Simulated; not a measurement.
# SiC/AlN/ZrB2: a contact from a semiconductor to a metal, part 2 of 3

Wanted: barrier heights, local density of states and T(E) for SiC/AlN/ZrB2. The semiconductor is SiC zinc blende(111), undoped, with its far face capped by hydrogen, and the metal is ZrB2 AlB2(0001), with AlN wurtzite(0001) between them (whole bilayers). After relaxation the nearest pair at the metal is Zr–Al at 3.10 Å, at a slant. The common net has a side of 3.097 Å, which strains the semiconductor by +0.0 %, the layer between by -1.1 % and the metal by -2.6 %, against typed lattice constants near PBE's. The first steps treat the bulk crystals alone.

PBE DFT, plane waves, PAW files (the session's first sound run).

So far, channels of the lower lead: step 5 (the contact's transmission, atomic planes in the barrier 4 …) 0.0278.

## (6) The contact's transmission, atomic planes in the barrier 8, gap between the electrodes 12.69 Å

System of this step: SiC/AlN/ZrB2. The cell holds 41 atoms: 7 C, 7 Si, 4 N, 4 Al, 6 Zr, 12 B and 1 H. Its edges and angles: a = 3.097 Å, b = 3.097 Å, c = 63.255 Å, α = 90.0°, β = 90.0°, γ = 120.0°. Regions: left electrode, 14 atoms (7 C and 7 Si); barrier, 8 atoms (4 N and 4 Al); right electrode, 18 atoms (6 Zr and 12 B). Vacuum lies along c.

A thicker layer between them.

input.yaml reads:

```yaml
crystal:
  lattice:
    - [3.097, 0.0, 0.0]
    - [-1.5485, 2.6820806755, 0.0]
    - [0.0, 0.0, 63.2548556281]
  atoms:
    - { symbol: C, position: [0.66666667, 0.33333333, 0.1280534106] }
    - { symbol: Si, position: [0.0, 0.0, 0.1380464669] }
    - { symbol: C, position: [0.0, 0.0, 0.1680293525] }
    - { symbol: Si, position: [0.33333333, 0.66666667, 0.1780224088] }
    - { symbol: C, position: [0.33333333, 0.66666667, 0.2080052943] }
    - { symbol: Si, position: [0.66666667, 0.33333333, 0.2179983506] }
    - { symbol: C, position: [0.66666667, 0.33333333, 0.2479812362] }
    - { symbol: Si, position: [0.0, 0.0, 0.2579742925] }
    - { symbol: C, position: [0.0, 0.0, 0.287957178] }
    - { symbol: Si, position: [0.33333333, 0.66666667, 0.2979502344] }
    - { symbol: C, position: [0.33333333, 0.66666667, 0.3279331199] }
    - { symbol: Si, position: [0.66666667, 0.33333333, 0.3379261762] }
    - { symbol: C, position: [0.66666667, 0.33333333, 0.3681632286] }
    - { symbol: Si, position: [0.0, 0.0, 0.3774169593] }
    - { symbol: "N", position: [0.0, 0.0, 0.4060748975] }
    - { symbol: Al, position: [0.33333333, 0.66666667, 0.416784176] }
    - { symbol: "N", position: [0.33333333, 0.66666667, 0.4462837739] }
    - { symbol: Al, position: [0.0, 0.0, 0.4570492029] }
    - { symbol: "N", position: [0.0, 0.0, 0.4865648442] }
    - { symbol: Al, position: [0.33333333, 0.66666667, 0.4973063576] }
    - { symbol: "N", position: [0.33333333, 0.66666667, 0.5268057457] }
    - { symbol: Al, position: [0.0, 0.0, 0.5379505316] }
    - { symbol: Zr, position: [0.33333333, 0.66666667, 0.5779710314] }
    - { symbol: B, position: [0.66666667, 0.33333333, 0.6054947929] }
    - { symbol: B, position: [0.0, 0.0, 0.6055498283] }
    - { symbol: Zr, position: [0.33333333, 0.66666667, 0.6339825963] }
    - { symbol: B, position: [0.66666667, 0.33333333, 0.6623552588] }
    - { symbol: B, position: [0.0, 0.0, 0.6623552588] }
    - { symbol: Zr, position: [0.33333333, 0.66666667, 0.6907279213] }
    - { symbol: B, position: [0.66666667, 0.33333333, 0.7191005838] }
    - { symbol: B, position: [0.0, 0.0, 0.7191005838] }
    - { symbol: Zr, position: [0.33333333, 0.66666667, 0.7474732463] }
    - { symbol: B, position: [0.66666667, 0.33333333, 0.7758459088] }
    - { symbol: B, position: [0.0, 0.0, 0.7758459088] }
    - { symbol: Zr, position: [0.33333333, 0.66666667, 0.8042185713] }
    - { symbol: B, position: [0.66666667, 0.33333333, 0.8325912337] }
    - { symbol: B, position: [0.0, 0.0, 0.8325912337] }
    - { symbol: Zr, position: [0.33333333, 0.66666667, 0.8609638962] }
    - { symbol: B, position: [0.66666667, 0.33333333, 0.8893365587] }
    - { symbol: B, position: [0.0, 0.0, 0.8893365587] }
    - { symbol: H, position: [0.66666667, 0.33333333, 0.1106634413] }
kpoints:
  mp_grid: { grid: [12, 12, 1] }
scf:
  occupations: { method: fermi_dirac, width: 0.1 }
  max_iter: 150
hamiltonian:
  xc: pbe
efield:
  axis: 3
  dipole_correction: true
output:
  transmission:
    kmesh: [18, 18]
    e_range: [-2.5, 2.5]
    de: 0.05
    leads: [[5, 7], [31, 34]]
  dos: { projected: true, e_range: [-6, 5], de: 0.05 }
  write_potential: true
  write_density: true
  volumetric_format: npy
```

On the command line:

```bash
$ dft run input.yaml --threads 4 --pin off --max-ram 10240MiB --backend cpu --events-out ev --progress --plain --runs-dir out
```

Elapsed: 2.9 min, on 4 threads of Arm Neoverse V2, shared host; peak memory 2.8 GiB.

Numbers from this step:

```
free energy                      : -36911.1905 eV
Fermi energy                     : 9.182 eV
potential step in the lower lead : 124.5 meV
potential step in the upper lead : 133.9 meV
```

One spin. The transmission, zone mean by energy, zero at the Fermi level:

```csv
energy (eV),"transmission, zone mean"
-2.400,3.1e-4
-2.200,3.0e-5
-2.000,4.4e-5
-1.800,3.9e-5
-1.600,1.6e-5
-1.400,0
-1.200,0
-1.000,0
-0.800,0
-0.600,0
-0.400,0
-0.200,0
0.000,0
0.200,0
0.400,0
0.600,1.6e-6
0.800,4.4e-6
1.000,1.4e-5
1.200,3.7e-5
1.400,1.6e-4
1.600,0.0206
1.750,0.0289
1.800,0.0263
2.000,0.0232
2.200,0.0527
2.400,0.0919
```

One spin. Open channels, zone mean against energy, zero at the Fermi level:

```csv
energy (eV),lower lead,upper lead
-2.50,0.972,0.559
-2.35,0.75,0.790
-2.25,0.620,0.920
-2.10,0.472,1
-1.95,0.398,0.926
-1.80,0.287,0.870
-1.70,0.157,0.769
-1.55,0.0463,0.731
-1.40,0,0.787
-1.30,0,0.75
-1.15,0,0.657
-1.00,0,0.472
-0.90,0,0.528
-0.75,0,0.546
-0.60,0,0.429
-0.45,0,0.262
-0.35,0,0.225
-0.20,0,0.299
-0.05,0.00926,0.299
0.00,0.0278,0.207
0.05,0.0278,0.207
0.20,0.0648,0.244
0.35,0.120,0.466
0.45,0.120,0.522
0.60,0.176,0.559
0.75,0.176,0.725
0.90,0.231,0.769
1.00,0.306,0.775
1.15,0.306,1.05
1.30,0.343,1.11
1.40,0.361,1.22
1.55,0.472,1.38
1.70,0.528,1.40
1.80,0.565,1.52
1.95,0.602,1.60
2.10,0.639,1.64
2.25,0.713,1.62
2.35,0.806,1.65
2.50,0.898,1.63
```

Projected DOS an atom over height of the atomic layer and energy from the Fermi level. Layers: H C Si C Si C Si C Si C Si C Si C Si N Al N Al N Al N Al Zr B2 Zr B2 Zr B2 Zr B2 Zr B2 Zr B2; projections on atoms miss part of the total, and the computed bands can run out at the top of the range; a column is the mean of 3 neighbouring layers, the last of those left over.

Ten even steps from '0' (0.00 states/eV) to '9' (1.02 states/eV), each cell a mean:
```
222121256966
223221245855
222232443746
224221334635
111234234744
111123133433
011111053533
000010032522
000000011211
000000000103
000000021118
000000072213
000000032325
110000044532
232200035658
364410154544
364621356663
364644765642
364546644332
354548433332
343437322222
333448232222
```
Columns: height of the atomic layer (Å) from 7.94 to 55.4 (not evenly spaced); rows upwards: energy from the Fermi level (eV) from -6 to 5.

The semiconductor's channels close between -1.55 and -0.15 eV. In the worse lead the potential repeats within 134 meV, which the program flags as too much for a lead, so the metal lead, which has this step, is on the short side. At one or more of this run's solves the program warned of density in the dipole ramp over its bound, where dipole, forces and levels can be off.

## (7) The contact's transmission, atomic planes in the barrier 12, gap between the electrodes 17.78 Å

System of this step: SiC/AlN/ZrB2. The cell holds 45 atoms: 7 C, 7 Si, 6 N, 6 Al, 6 Zr, 12 B and 1 H. Its edges and angles: a = 3.097 Å, b = 3.097 Å, c = 68.348 Å, α = 90.0°, β = 90.0°, γ = 120.0°. Regions: left electrode, 14 atoms (7 C and 7 Si); barrier, 12 atoms (6 N and 6 Al); right electrode, 18 atoms (6 Zr and 12 B). Vacuum lies along c.

input.yaml reads:

```yaml
crystal:
  lattice:
    - [3.097, 0.0, 0.0]
    - [-1.5485, 2.6820806755, 0.0]
    - [0.0, 0.0, 68.3482613278]
  atoms:
    - { symbol: C, position: [0.66666667, 0.33333333, 0.1185106957] }
    - { symbol: Si, position: [0.0, 0.0, 0.1277590558] }
    - { symbol: C, position: [0.0, 0.0, 0.1555075758] }
    - { symbol: Si, position: [0.33333333, 0.66666667, 0.164755936] }
    - { symbol: C, position: [0.33333333, 0.66666667, 0.1925044559] }
    - { symbol: Si, position: [0.66666667, 0.33333333, 0.2017528161] }
    - { symbol: C, position: [0.66666667, 0.33333333, 0.2295013361] }
    - { symbol: Si, position: [0.0, 0.0, 0.2387496962] }
    - { symbol: C, position: [0.0, 0.0, 0.2664982162] }
    - { symbol: Si, position: [0.33333333, 0.66666667, 0.2757465763] }
    - { symbol: C, position: [0.33333333, 0.66666667, 0.3034950963] }
    - { symbol: Si, position: [0.66666667, 0.33333333, 0.3127434564] }
    - { symbol: C, position: [0.66666667, 0.33333333, 0.3407272024] }
    - { symbol: Si, position: [0.0, 0.0, 0.3492913324] }
    - { symbol: "N", position: [0.0, 0.0, 0.375813642] }
    - { symbol: Al, position: [0.33333333, 0.66666667, 0.3857248505] }
    - { symbol: "N", position: [0.33333333, 0.66666667, 0.4130260981] }
    - { symbol: Al, position: [0.0, 0.0, 0.4229892726] }
    - { symbol: "N", position: [0.0, 0.0, 0.4503053681] }
    - { symbol: Al, position: [0.33333333, 0.66666667, 0.4602464092] }
    - { symbol: "N", position: [0.33333333, 0.66666667, 0.4875474626] }
    - { symbol: Al, position: [0.0, 0.0, 0.4975106372] }
    - { symbol: "N", position: [0.0, 0.0, 0.5248267326] }
    - { symbol: Al, position: [0.33333333, 0.66666667, 0.5347677738] }
    - { symbol: "N", position: [0.33333333, 0.66666667, 0.5620688272] }
    - { symbol: Al, position: [0.0, 0.0, 0.5723830885] }
    - { symbol: Zr, position: [0.33333333, 0.66666667, 0.609421206] }
    - { symbol: B, position: [0.66666667, 0.33333333, 0.6348938593] }
    - { symbol: B, position: [0.0, 0.0, 0.6349447933] }
    - { symbol: Zr, position: [0.33333333, 0.66666667, 0.6612587127] }
    - { symbol: B, position: [0.66666667, 0.33333333, 0.6875170056] }
    - { symbol: B, position: [0.0, 0.0, 0.6875170056] }
    - { symbol: Zr, position: [0.33333333, 0.66666667, 0.7137752986] }
    - { symbol: B, position: [0.66666667, 0.33333333, 0.7400335916] }
    - { symbol: B, position: [0.0, 0.0, 0.7400335916] }
    - { symbol: Zr, position: [0.33333333, 0.66666667, 0.7662918845] }
    - { symbol: B, position: [0.66666667, 0.33333333, 0.7925501775] }
    - { symbol: B, position: [0.0, 0.0, 0.7925501775] }
    - { symbol: Zr, position: [0.33333333, 0.66666667, 0.8188084705] }
    - { symbol: B, position: [0.66666667, 0.33333333, 0.8450667635] }
    - { symbol: B, position: [0.0, 0.0, 0.8450667635] }
    - { symbol: Zr, position: [0.33333333, 0.66666667, 0.8713250564] }
    - { symbol: B, position: [0.66666667, 0.33333333, 0.8975833494] }
    - { symbol: B, position: [0.0, 0.0, 0.8975833494] }
    - { symbol: H, position: [0.66666667, 0.33333333, 0.1024166506] }
kpoints:
  mp_grid: { grid: [12, 12, 1] }
scf:
  occupations: { method: fermi_dirac, width: 0.1 }
  max_iter: 150
hamiltonian:
  xc: pbe
efield:
  axis: 3
  dipole_correction: true
output:
  transmission:
    kmesh: [18, 18]
    e_range: [-2.5, 2.5]
    de: 0.05
    leads: [[5, 7], [35, 38]]
  dos: { projected: true, e_range: [-6, 5], de: 0.05 }
  write_potential: true
  write_density: true
  volumetric_format: npy
```

Run time: 3.4 min. Hardware: 4 threads; peak memory 3.2 GiB; 13 min of CPU time.

One spin. Transmission, zone mean against energy, zero at the Fermi level:

```csv
energy (eV),"transmission, zone mean"
-2.50,6.5e-6
-2.35,9.4e-6
-2.25,2.0e-5
-2.10,3.0e-6
-1.95,1.5e-6
-1.80,1.4e-6
-1.70,1.0e-6
-1.55,1.6e-7
-1.40,0
-1.30,0
-1.15,0
-1.00,0
-0.90,0
-0.75,0
-0.60,0
-0.45,0
-0.35,0
-0.20,0
-0.05,0
0.00,0
0.05,0
0.20,0
0.35,0
0.45,0
0.60,2.3e-8
0.75,7.1e-8
0.90,1.7e-7
1.00,6.4e-7
1.15,1.5e-6
1.30,4.3e-6
1.40,1.3e-5
1.55,1.6e-4
1.70,0.0105
1.80,0.00471
1.95,0.00716
2.10,0.00705
2.25,0.0136
2.35,0.0201
2.50,0.0256
```

The semiconductor's channels close between -1.55 and -0.15 eV. In the worse lead the potential repeats within 133 meV, which the program flags as too much for a lead, so the metal lead, which has this step, is on the short side. At one or more of this run's solves the program warned of density in the dipole ramp over its bound, where dipole, forces and levels can be off.

## (8) Side by side

Times are for 4 threads of Arm Neoverse V2, shared host. The series side by side:

```csv
no.,gap between the electrodes (Å),potential step in the lower lead (meV),time,memory (GiB)
1,7.59,124.8,2.5 min,2.4
2,12.69,124.5,2.9 min,2.8
3,17.78,123.1,3.4 min,3.2
```

The runs together. The transmission, zone mean by energy, zero at the Fermi level:

```csv
energy (eV),7.59,12.69,17.78
-2.400,0.00243,3.1e-4,1.8e-5
-2.200,0.00213,3.0e-5,7.8e-4
-2.000,0.00323,4.4e-5,1.4e-6
-1.800,0.00266,3.9e-5,1.4e-6
-1.600,7.5e-4,1.6e-5,6.7e-7
-1.400,0,0,0
-1.200,0,0,0
-1.000,0,0,0
-0.800,0,0,0
-0.600,0,0,0
-0.400,0,0,0
-0.200,0,0,0
0.000,0,0,0
0.200,0,0,0
0.400,0,0,0
0.600,1.3e-4,1.6e-6,2.3e-8
0.800,1.4e-4,4.4e-6,9.6e-8
1.000,4.0e-4,1.4e-5,6.4e-7
1.200,0.00120,3.7e-5,2.3e-6
1.400,0.00367,1.6e-4,1.3e-5
1.600,0.0780,0.0206,5.5e-4
1.700,0.0530,0.0220,0.0105
1.800,0.0433,0.0263,0.00471
2.000,0.0469,0.0232,0.00522
2.200,0.0545,0.0527,0.0102
2.400,0.104,0.0919,0.0218
```

[end of part 2 of 3]

[Logs are printed without paths, hosts, clocks, repeated set-up lines and the standing remarks that a program may print on its own settings, such as how far it seeks lower states.]

[Hosts, paths, dates, database ids (printed as entryN), source tags and the programs' standing remarks are cut or masked in the printed files.]
